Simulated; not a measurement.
# LiI (001) on TiC(001): work function and capacitance

Wanted: Δφ, ε and EOT of LiI (001) on TiC(001).

Program: an electronic-structure code. Level of theory: plane-wave DFT, PBEsol-D3(BJ), built-in PAW, in the first sound run; inputs show where later runs differ. Results are calculated unless marked as measured.

### Step 1. Starting point

The cell holds 16 atoms: 8 Ti and 8 C. Its edges and angles: a = 4.250 Å, b = 4.250 Å, c = 24.593 Å, α = 90.0°, β = 90.0°, γ = 90.0°. Vacuum lies along c.

### Step 2. The bare metal

The metal alone, strained to the film's lattice, gives the work function from which the change is counted. The dipole correction removes the false field that a one-sided slab makes across the periodic vacuum, so each face gets a flat vacuum level of its own.

File input.yaml:

```yaml
crystal:
  lattice:
    - [4.24971175, 0.0, 0.0]
    - [0.0, 4.24971175, 0.0]
    - [0.0, 0.0, 24.592982049]
  atoms:
    - { symbol: Ti, position: [0.0, 0.5, 0.36595806] }
    - { symbol: Ti, position: [0.5, 0.0, 0.36595806] }
    - { symbol: C, position: [0.0, 0.0, 0.36595806] }
    - { symbol: C, position: [0.5, 0.5, 0.36595806] }
    - { symbol: Ti, position: [0.0, 0.0, 0.4553193533] }
    - { symbol: Ti, position: [0.5, 0.5, 0.4553193533] }
    - { symbol: C, position: [0.0, 0.5, 0.4553193533] }
    - { symbol: C, position: [0.5, 0.0, 0.4553193533] }
    - { symbol: Ti, position: [0.0, 0.5, 0.5446806467] }
    - { symbol: Ti, position: [0.5, 0.0, 0.5446806467] }
    - { symbol: C, position: [0.0, 0.0, 0.5446806467] }
    - { symbol: C, position: [0.5, 0.5, 0.5446806467] }
    - { symbol: Ti, position: [0.0, 0.0, 0.63404194] }
    - { symbol: Ti, position: [0.5, 0.5, 0.63404194] }
    - { symbol: C, position: [0.0, 0.5, 0.63404194] }
    - { symbol: C, position: [0.5, 0.0, 0.63404194] }
kpoints:
  mp_grid: { grid: [8, 8, 1] }
hamiltonian:
  xc: pbesol
  dispersion: d3bj
scf:
  occupations: { method: fermi_dirac, width: 0.1 }
  convergence: { dr2_threshold: 1.0e-09 }
efield:
  axis: 3
  dipole_correction: true
  ramp_position: 0.97
  ramp_width: 0.06
relax:
  f_tol: 0.01
  max_steps: 90
  constraints: [{ sites: [0, 1, 2, 3, 4, 5, 6, 7] }]
output:
  write_potential: true
  write_density: true
  volumetric_format: npy
```

Run with:

```bash
$ dft run input.yaml --threads 4 --pin off --max-ram 12288MiB --backend cpu --events-out ev --progress --plain --runs-dir out
```

Numbers of over 12 decimals in the logs are rounded to 6 here.

Output:

```text
Engine: dft, aarch64-unknown-linux-gnu
Pseudopotentials: kind: paw
Pseudopotential: Ti, paw, valence charge 12, recommended cutoff 420 eV (normal), Ti.paw
Pseudopotential: C, paw, valence charge 4, recommended cutoff 420 eV (normal), C.paw
Functional definition: PBEsol
  exchange = pbesol_x
  correlation = pbesol_c
Crystal: 16 atoms, lattice volume = 444.150 Å³
Basis set: ecut = 420 eV, 8603 PW (Γ), exchange–correlation on 60×60×360 points (8 copies of the dense FFT grid, shifted against one another)
Bands: 80, of which v1, the nominal top of the filled ones, is band 64 counted from 1 (63 counted from 0)
Symmetry: 16 space group operations
k-points: 15 of 64
Non-local potential: Ti, projectors of the file, l = 0: 3, l = 1: 2, l = 2: 3, l = 3: 1
Non-local potential: C, projectors of the file, l = 0: 2, l = 1: 2, l = 2: 1
PAW form: soft (Blöchl's): semilocal exchange-correlation on the pseudo side does not see the compensation charge
PAW frozen core: Ti, regenerated for the run's functional, and the local potential with it (the file was generated under x = pbe(κ = 0.804, μ = 0.219515), c = pbe(β = 0.066725))
PAW frozen core: C, regenerated for the run's functional, and the local potential with it (the file was generated under x = pbe(κ = 0.804, μ = 0.219515), c = pbe(β = 0.066725))
PAW one-centre angular grid: Ti, 590 points (default); XC on 64 Gauss nodes
PAW one-centre angular grid: C, 110 points (default); XC on 64 Gauss nodes
Initial density: superposition of atomic densities (neutral atoms: chi_scale 0, normalization atom), corrected by the library's trained network
Initial wavefunctions: pseudopotential atomic-orbital guess
Functional: x = pbesol(κ = 0.804, μ = 0.123457), c = pbesol(β = 0.046)
SCF iter   1: F=—  HF=-21779.322676 eV  |F-HF|=—  |Δ(HF+E_count)|=         —  Δρ=6.07e-3  dr2=2.04e-1  ethr=1.77e-3  p=0.000 e·Å  D=3.75e-14 V/Å  ΔV_dip=-0.00 eV  dr2_dipole=3.18e-8  V_vac-E_F(+/−)=4.11/4.11 eV  ⟨swp⟩=7.2  Hψ=5447  notcnv=0
efield: sawtooth ramp at fractional position 0.9700 (set: `efield.ramp_position`, or a place that a band, a saddle search or an elastic batch's reference lends), width 0.0600; the density the first Hamiltonian is built on has a dipole p = 0.000 e·Å; the dipole correction subtracts the counter field D = 3.75e-14 V/Å, which shifts the + side's vacuum level by -0.00 eV against the − side's; the planar-averaged density in the ramp window peaks in size at 2.7e-5 e/Å³
preconditioner: auto → LDOS  [metal: Δε(μ)=0.062 eV  Ē_g=6.371 eV  σ=0.100 eV  W_gap=0.15  n_scr=88 (ndim 8)  ℏωp=14.1 eV  f_vac=0.583  D(μ)=2.71/eV (n_scr^D=8)  β→1.0]
SCF iter   2: F=—  HF=-21779.331519 eV  |F-HF|=—  |Δ(HF+E_count)|=   8.84e-3  Δρ=6.38e-3  dr2=2.89e-1  ethr=1.60e-4  p=-0.000 e·Å  D=-2.84e-5 V/Å  ΔV_dip=0.00 eV  dr2_dipole=1.90e-9  V_vac-E_F(+/−)=4.09/4.09 eV  ⟨swp⟩=2.4  Hψ=2133  notcnv=0  defer=2
SCF iter   3: F=—  HF=-21779.291200 eV  |F-HF|=—  |Δ(HF+E_count)|=   4.03e-2  Δρ=2.01e-3  dr2=2.60e-2  ethr=1.60e-4  p=-0.000 e·Å  D=-1.10e-5 V/Å  ΔV_dip=0.00 eV  dr2_dipole=1.43e-9  V_vac-E_F(+/−)=4.01/4.01 eV  ⟨swp⟩=2.1  Hψ=1917  notcnv=0  defer=2
SCF iter   4: F=—  HF=-21779.286659 eV  |F-HF|=—  |Δ(HF+E_count)|=   4.54e-3  Δρ=2.78e-4  dr2=6.60e-4  ethr=2.03e-5  p=-0.000 e·Å  D=-1.31e-5 V/Å  ΔV_dip=0.00 eV  dr2_dipole=2.39e-9  V_vac-E_F(+/−)=4.02/4.02 eV  ⟨swp⟩=2.3  Hψ=1764  notcnv=0  defer=2
SCF iter   5: F=—  HF=-21779.286562 eV  |F-HF|=—  |Δ(HF+E_count)|=   9.74e-5  Δρ=1.35e-4  dr2=1.11e-4  ethr=5.15e-7  p=-0.000 e·Å  D=-2.53e-6 V/Å  ΔV_dip=0.00 eV  dr2_dipole=4.03e-10  V_vac-E_F(+/−)=4.02/4.02 eV  ⟨swp⟩=3.5  Hψ=2577  notcnv=0  defer=2
SCF iter   6: F=—  HF=-21779.286543 eV  |F-HF|=—  |Δ(HF+E_count)|=   1.82e-5  Δρ=4.25e-5  dr2=1.08e-5  ethr=8.68e-8  p=0.000 e·Å  D=2.26e-6 V/Å  ΔV_dip=-0.00 eV  dr2_dipole=6.90e-12  V_vac-E_F(+/−)=4.02/4.02 eV  ⟨swp⟩=2.0  Hψ=1601  notcnv=0  defer=2
SCF iter   7: F=—  HF=-21779.286093 eV  |F-HF|=—  |Δ(HF+E_count)|=   4.51e-4  Δρ=1.23e-5  dr2=8.55e-7  ethr=8.43e-9  p=-0.000 e·Å  D=-5.32e-7 V/Å  ΔV_dip=0.00 eV  dr2_dipole=1.14e-11  V_vac-E_F(+/−)=4.02/4.02 eV  ⟨swp⟩=2.3  Hψ=1833  notcnv=0  defer=2
SCF iter   8: F=—  HF=-21779.286092 eV  |F-HF|=—  |Δ(HF+E_count)|=   6.45e-8  Δρ=3.51e-6  dr2=5.41e-8  ethr=6.68e-10  p=-0.000 e·Å  D=-1.29e-10 V/Å  ΔV_dip=0.00 eV  dr2_dipole=5.82e-12  V_vac-E_F(+/−)=4.02/4.02 eV  ⟨swp⟩=2.4  Hψ=1902  notcnv=0  defer=2
SCF iter   9: F=—  HF=-21779.286093 eV  |F-HF|=—  |Δ(HF+E_count)|=   3.19e-8  Δρ=7.99e-7  dr2=4.74e-9  ethr=4.23e-11  p=0.000 e·Å  D=2.38e-7 V/Å  ΔV_dip=-0.00 eV  dr2_dipole=5.42e-12  V_vac-E_F(+/−)=4.02/4.02 eV  ⟨swp⟩=3.4  Hψ=2562  notcnv=0  defer=2
SCF iter  10: F=-21779.286093 eV  HF=-21779.286093 eV  |F-HF|=1.09e-11  |Δ(HF+E_count)|=   1.24e-9  Δρ=2.02e-7  dr2=2.20e-10  ethr=1.00e-12  p=-0.000 e·Å  D=-5.77e-8 V/Å  ΔV_dip=0.00 eV  dr2_dipole=7.99e-13  V_vac-E_F(+/−)=4.02/4.02 eV  ⟨swp⟩=8.8  Hψ=7090  notcnv=0
SCF 1 converged in 10 iterations: F = -21779.286093 eV  dr2 = 2.20e-10
  greatest PAW one-centre occupation: 0.999 electrons in one spin orbital (limit 2), on the Ti atom at site 9 (counted from 0), in its partial waves of l = 0
relax step   1: F+E_penalty+E_count = -21779.28609251 eV  Δ(F+E_penalty+E_count) = +0.000e0 eV  max|allowed force component| = 1.844e0 eV/Å  Δτ_max = 0.0000 Å  (10 SCF iters, accepted)
Initial density: handed on by an earlier stage of this run
Initial wavefunctions: those handed on with the density
iter 1 solved again at ethr=4.91e-4 eV; its pass at ethr=3.10e-3 eV (dr2=6.28e-1 eV) is discarded
SCF iter   1: F=—  HF=-21779.646711 eV  |F-HF|=—  |Δ(HF+E_count)|=         —  Δρ=8.66e-3  dr2=6.35e-1  ethr=4.91e-4  p=0.000 e·Å  D=2.24e-8 V/Å  ΔV_dip=-0.00 eV  dr2_dipole=2.63e-3  V_vac-E_F(+/−)=4.11/4.11 eV  ⟨swp⟩=1.6  Hψ=4612  notcnv=0  defer=2
efield: sawtooth ramp at fractional position 0.9700 (set: `efield.ramp_position`, or a place that a band, a saddle search or an elastic batch's reference lends), width 0.0600; the density the first Hamiltonian is built on has a dipole p = 0.000 e·Å; the dipole correction subtracts the counter field D = 2.24e-8 V/Å, which shifts the + side's vacuum level by -0.00 eV against the − side's; the planar-averaged density in the ramp window peaks in size at 3.6e-6 e/Å³
preconditioner: auto → LDOS  [metal: Δε(μ)=0.065 eV  Ē_g=6.497 eV  σ=0.100 eV  W_gap=0.16  n_scr=88 (ndim 8)  ℏωp=14.1 eV  f_vac=0.591  D(μ)=2.78/eV (n_scr^D=8)  β→1.0]
[...]
SCF iter  10: F=-21779.607488 eV  HF=-21779.607488 eV  |F-HF|=7.64e-11  |Δ(HF+E_count)|=   2.72e-9  Δρ=1.87e-7  dr2=1.34e-10  ethr=1.00e-12  p=-0.041 e·Å  D=-1.67e-2 V/Å  ΔV_dip=0.41 eV  dr2_dipole=7.74e-14  V_vac-E_F(+/−)=4.47/4.06 eV  ⟨swp⟩=8.1  Hψ=6292  notcnv=0
SCF 3 converged in 10 iterations: F = -21779.607488 eV  dr2 = 1.34e-10
relax step   3: F+E_penalty+E_count = -21779.60748830 eV  Δ(F+E_penalty+E_count) = -3.462e-2 eV  max|allowed force component| = 6.856e-2 eV/Å  Δτ_max = 0.0483 Å  (10 SCF iters, accepted)
SCF iter   1: F=—  HF=-21779.608307 eV  |F-HF|=—  |Δ(HF+E_count)|=         —  Δρ=1.74e-4  dr2=1.44e-4  ethr=2.54e-6  p=-0.041 e·Å  D=-1.67e-2 V/Å  ΔV_dip=0.41 eV  dr2_dipole=1.31e-5  V_vac-E_F(+/−)=4.47/4.06 eV  ⟨swp⟩=2.0  Hψ=1941  notcnv=0
efield: sawtooth ramp at fractional position 0.9700 (set: `efield.ramp_position`, or a place that a band, a saddle search or an elastic batch's reference lends), width 0.0600; the density the first Hamiltonian is built on has a dipole p = -0.041 e·Å; the dipole correction subtracts the counter field D = -1.67e-2 V/Å, which shifts the + side's vacuum level by +0.41 eV against the − side's; the planar-averaged density in the ramp window peaks in size at 3.1e-6 e/Å³
preconditioner: auto → LDOS  [metal: Δε(μ)=0.044 eV  Ē_g=6.505 eV  σ=0.100 eV  W_gap=0.11  n_scr=88 (ndim 8)  ℏωp=14.1 eV  f_vac=0.589  D(μ)=2.70/eV (n_scr^D=8)  β→1.0]
SCF iter   2: F=—  HF=-21779.608311 eV  |F-HF|=—  |Δ(HF+E_count)|=   3.67e-6  Δρ=1.88e-4  dr2=2.29e-4  ethr=1.13e-7  p=-0.042 e·Å  D=-1.70e-2 V/Å  ΔV_dip=0.42 eV  dr2_dipole=1.19e-5  V_vac-E_F(+/−)=4.47/4.05 eV  ⟨swp⟩=2.8  Hψ=2439  notcnv=0
SCF iter   3: F=—  HF=-21779.608273 eV  |F-HF|=—  |Δ(HF+E_count)|=   3.75e-5  Δρ=6.43e-5  dr2=2.31e-5  ethr=1.13e-7  p=-0.041 e·Å  D=-1.68e-2 V/Å  ΔV_dip=0.41 eV  dr2_dipole=1.17e-8  V_vac-E_F(+/−)=4.47/4.06 eV  ⟨swp⟩=2.1  Hψ=1692  notcnv=0
SCF iter   4: F=—  HF=-21779.607929 eV  |F-HF|=—  |Δ(HF+E_count)|=   3.44e-4  Δρ=7.00e-6  dr2=2.55e-7  ethr=1.81e-8  p=-0.041 e·Å  D=-1.68e-2 V/Å  ΔV_dip=0.41 eV  dr2_dipole=5.48e-9  V_vac-E_F(+/−)=4.47/4.06 eV  ⟨swp⟩=2.1  Hψ=1693  notcnv=0
SCF iter   5: F=—  HF=-21779.607828 eV  |F-HF|=—  |Δ(HF+E_count)|=   1.01e-4  Δρ=3.75e-6  dr2=8.32e-8  ethr=2.00e-10  p=-0.041 e·Å  D=-1.68e-2 V/Å  ΔV_dip=0.41 eV  dr2_dipole=2.15e-11  V_vac-E_F(+/−)=4.47/4.06 eV  ⟨swp⟩=3.1  Hψ=2440  notcnv=0
SCF iter   6: F=—  HF=-21779.607828 eV  |F-HF|=—  |Δ(HF+E_count)|=   5.74e-9  Δρ=8.76e-7  dr2=3.06e-9  ethr=6.50e-11  p=-0.041 e·Å  D=-1.68e-2 V/Å  ΔV_dip=0.41 eV  dr2_dipole=3.59e-11  V_vac-E_F(+/−)=4.47/4.06 eV  ⟨swp⟩=2.0  Hψ=1601  notcnv=0
SCF iter   7: F=-21779.607828 eV  HF=-21779.607828 eV  |F-HF|=4.00e-11  |Δ(HF+E_count)|=  4.40e-10  Δρ=2.12e-7  dr2=2.92e-10  ethr=1.00e-12  p=-0.041 e·Å  D=-1.68e-2 V/Å  ΔV_dip=0.41 eV  dr2_dipole=4.45e-12  V_vac-E_F(+/−)=4.47/4.06 eV  ⟨swp⟩=8.6  Hψ=7145  notcnv=0
SCF 4 converged in 7 iterations: F = -21779.607828 eV  dr2 = 2.92e-10
relax step   4: F+E_penalty+E_count = -21779.60782795 eV  Δ(F+E_penalty+E_count) = -3.397e-4 eV  max|allowed force component| = 9.512e-3 eV/Å  Δτ_max = 0.0028 Å  (7 SCF iters, accepted)
NSCF: frozen V_eff on 15 k-points
the band table was solved once a step of the walk had ended and its energy, with any forces and stress, was formed, with the checks that follow a solve (5481 applications of the Hamiltonian). They found nothing against the state; the energy, forces and stress were not computed again (output.eigenvalues in the input reference)
WARN: The output density's exchange-correlation potential varies sharply where the density is thin. Do not read a vacuum level from v_tot or v_xc, or from such a field of the output density. On a cell that repeats whose density bears no net charge and no dipole along the vacuum's axis use v_es (v_loc + v_h of the components); under efield.dipole_correction with no amplitude use v_es + v_field, which holds any externa [...]
SCF converged after 7 iterations
Free energy (F): -21779.607828 eV
Harris-Foulkes:  -21779.607828 eV  (|F-HF|=4.00e-11)
Internal energy: -21779.516901 eV  (E = F + TS)
E sigma→0 (E₀):  -21779.562364 eV
Entropy (-TS):   -0.090927 eV (-5.683 meV/atom)
Fermi energy:    2.621860 eV
Dipole field:    D = -0.016823 V/Å  (p = -0.041293 e·Å, saw-weighted, corrected)
Work function:   Φ+ = 4.4696 eV   Φ− = 4.0559 eV
Levels:          The Fermi level and band energies are counted from a zero that moves with the ramp; work functions are not
--- Per-component energies (eV) ---
  E_band       = -2400.441971
  E_kinetic    = 2895.617906
  E_local      = -152191.693819  (includes V_loc(G=0)·N_el)
  E_nonlocal   = 269.842240
  E_hartree    = 74745.604502
  E_xc         = -1167.581369
  E_vxc        = -1463.191187  (∫ρ·V_xc dr)
  E_paw        = -8931.530475  (= ΣΔE_a)
  E_vpaw       = -1402.090319  (= ΣTr[D̂ρ^β])
  E_aug_tail   = 0.001021  (compensation charges beyond the density's cutoff)
  E_efield     = 0.000347  (sawtooth field / dipole correction)
  E_vefield    = -0.135260  (∫n·V_field dr)
  E_ewald      = 62603.698102
  E_disp       = -4.759236  (pairwise vdW)
  E_core_change = 1.283879  (= ΣΔE_core)
  E_smearing   = -0.090927  (= −TS)
  E_closure    = -0.000000  (closes the sum)
  Σ components = -21779.607828   (vs F -21779.607828, Δ=0.00e0)
--- Forces (eV/Å), atoms counted from 1 ---
  atom   1  Ti     0.00000000    -0.00000000     1.87225067
  atom   2  Ti    -0.00000000    -0.00000000     1.87225067
  atom   3  C      0.00000000     0.00000000    -0.88558122
  atom   4  C      0.00000000     0.00000000    -0.88558122
  atom   5  Ti    -0.00000000     0.00000000    -0.23369331
  atom   6  Ti    -0.00000000     0.00000000    -0.23369331
  atom   7  C      0.00000000     0.00000000    -0.75844856
  atom   8  C      0.00000000     0.00000000    -0.75844856
  atom   9  Ti    -0.00000000     0.00000000    -0.00634407
  atom  10  Ti    -0.00000000     0.00000000    -0.00634407
  atom  11  C     -0.00000000     0.00000000     0.00951193
  atom  12  C     -0.00000000     0.00000000     0.00951193
  atom  13  Ti    -0.00000000     0.00000000    -0.00310528
  atom  14  Ti    -0.00000000     0.00000000    -0.00310528
  atom  15  C      0.00000000     0.00000000     0.00540727
  atom  16  C      0.00000000     0.00000000     0.00540727
  max |Σ_I F_I| component: 5.15e-6 eV/Å
--- Band table (eV; the first three rows and the last of 15) ---
  k-point 0: bands = [... 60 lower, 2.4915, 2.5712, 2.5712, 2.5926, 2.7630, 3.0976, 3.1038, 3.1038, ... 12 higher]
  k-point 1: bands = [... 60 lower, 2.2178, 2.4629, 2.5994, 2.6426, 2.9449, 3.0185, 3.1930, 3.2307, ... 12 higher]
  k-point 2: bands = [... 60 lower, 1.6236, 1.6924, 1.9898, 2.2138, 2.2962, 3.3604, 3.8343, 3.8637, ... 12 higher]
  k-point 14: bands = [... 60 lower, 0.2934, 0.2934, 0.3464, 0.3464, 4.9158, 4.9158, 5.0258, 5.0258, ... 12 higher]
--- Relaxed structure (4 steps of the walk, 4 accepted, 0 SCFs on fresh bases) ---
  F+E_penalty+E_count = -21779.60782795 eV   max|allowed force component| = 9.512e-3 eV/Å
  atoms:
    - { symbol: Ti, position: [0.0, 0.5, 0.36595806] }
    - { symbol: Ti, position: [0.5, 0.0, 0.36595806] }
    - { symbol: C, position: [0.0, 0.0, 0.36595806] }
    - { symbol: C, position: [0.5, 0.5, 0.36595806] }
    - { symbol: Ti, position: [0.0, 0.0, 0.455319] }
    - { symbol: Ti, position: [0.5, 0.5, 0.455319] }
    - { symbol: C, position: [0.0, 0.5, 0.455319] }
    - { symbol: C, position: [0.5, 0.0, 0.455319] }
    - { symbol: Ti, position: [0, 0.5, 0.541103] }
    - { symbol: Ti, position: [0.5, 0, 0.541103] }
    - { symbol: C, position: [0, 0, 0.541910] }
    - { symbol: C, position: [0.5, 0.5, 0.541910] }
    - { symbol: Ti, position: [0, 0, 0.625953] }
    - { symbol: Ti, position: [0.5, 0.5, 0.625953] }
    - { symbol: C, position: [0, 0.5, 0.630737] }
    - { symbol: C, position: [0.5, 0, 0.630737] }
```

Run time: 64 s. Hardware: 4 threads of Arm Neoverse V1, shared host; peak memory 1.2 GiB; 4.2 min of CPU time.

Relaxation path:

```
step  energy less that of the first step (eV)  largest force component (eV/Å)
   1                                   0.0000                          1.8442
   2                                  -0.2868                          0.6190
   3                                  -0.3214                          0.0686
   4                                  -0.3217                          0.0095
```

Forces are held to the 16 operations that the run works with; a distortion that breaks them can't arise in this run.

The atoms that moved most (Å):

```
atom     dx     dy      dz  length
Ti13  0.000  0.000  -0.199   0.199
Ti14  0.000  0.000  -0.199   0.199
Ti10  0.000  0.000  -0.088   0.088
 Ti9  0.000  0.000  -0.088   0.088
 C16  0.000  0.000  -0.081   0.081
 C15  0.000  0.000  -0.081   0.081
 C11  0.000  0.000  -0.068   0.068
 C12  0.000  0.000  -0.068   0.068
```

The relaxed structure:

```cif
data_structure
_symmetry_space_group_name_H-M 'P 1'
_symmetry_Int_Tables_number 1
_cell_length_a 4.2497
_cell_length_b 4.2497
_cell_length_c 24.5930
_cell_angle_alpha 90.000
_cell_angle_beta 90.000
_cell_angle_gamma 90.000
_cell_volume 444.15
loop_
_atom_site_label
_atom_site_type_symbol
_atom_site_fract_x
_atom_site_fract_y
_atom_site_fract_z
_atom_site_occupancy
Ti1 Ti 0.00000 0.50000 0.36596 1
Ti2 Ti 0.50000 0.00000 0.36596 1
C3 C 0.00000 0.00000 0.36596 1
C4 C 0.50000 0.50000 0.36596 1
Ti5 Ti 0.00000 0.00000 0.45532 1
Ti6 Ti 0.50000 0.50000 0.45532 1
C7 C 0.00000 0.50000 0.45532 1
C8 C 0.50000 0.00000 0.45532 1
Ti9 Ti 0.00000 0.50000 0.54110 1
Ti10 Ti 0.50000 0.00000 0.54110 1
C11 C 0.00000 0.00000 0.54191 1
C12 C 0.50000 0.50000 0.54191 1
Ti13 Ti 0.00000 0.00000 0.62595 1
Ti14 Ti 0.50000 0.50000 0.62595 1
C15 C 0.00000 0.50000 0.63074 1
C16 C 0.50000 0.00000 0.63074 1
```

Numbers from this step:

```yaml
energy_at_zero_smearing: -21779.5624 eV
work_function_upper_face: 4.470 eV
work_function_lower_face: 4.056 eV
dipole_along_the_normal: -0.04129 e·Å
step_between_the_vacuum_levels: 0.4137 eV
```

Running mean over 2.198 and then 3.005 Å of the planar mean; the ramp of the sawtooth is left out. Table of electron's electrostatic potential energy less the Fermi level by z:

z (Å), electron's electrostatic potential energy less the Fermi level (eV) and a bar from the least value:
```
      3.5       4.06 #############################
      4.0       4.05 #############################
      4.5       4.05 #############################
      5.0       4.03 #############################
      5.5       3.95 #############################
      6.0       3.67 ############################
      6.5       2.80 ##########################
      7.0       1.19 #######################
      7.5      -0.80 ##################
      8.0      -2.86 ##############
      8.5      -4.88 #########
      9.0      -6.71 #####
      9.5      -7.97 ###
     10.0      -8.51 #
     10.5      -8.71 #
     11.0      -8.87 #
     11.5      -8.97 
     12.0      -9.01 
     12.5      -9.08 
     13.0      -9.15 
     13.5      -9.13 
     14.0      -8.97 
     14.5      -8.71 #
     15.0      -8.03 ##
     15.5      -6.57 ######
     16.0      -4.52 ##########
     16.5      -2.34 ###############
     17.0      -0.19 ####################
     17.5       1.81 ########################
     18.0       3.36 ############################
     18.5       4.15 #############################
     19.0       4.39 ##############################
     19.5       4.45 ##############################
     20.0       4.46 ##############################
     20.5       4.47 ##############################
     21.0       4.47 ##############################
     21.5       4.47 ##############################
```

The relaxation took 4 steps and lowered the energy by 0.32 eV; the largest force on the free atoms ends at 0.0095 eV/Å.

The work function of the upper face is 4.47 eV.

(Continued in part 2 of 5.)

[Logs are printed without paths, hosts, clocks, repeated set-up lines and the standing remarks that a program may print on its own settings, such as how far it seeks lower states.]

[Hosts, paths, dates, database ids (printed as entryN), source tags and the programs' standing remarks are cut or masked in the printed files.]

[Maps of the electrostatic potential energy from the program leave out the sawtooth potential of an applied field or a dipole correction, so their vacuum need not be flat; planar profiles and work functions include it.]
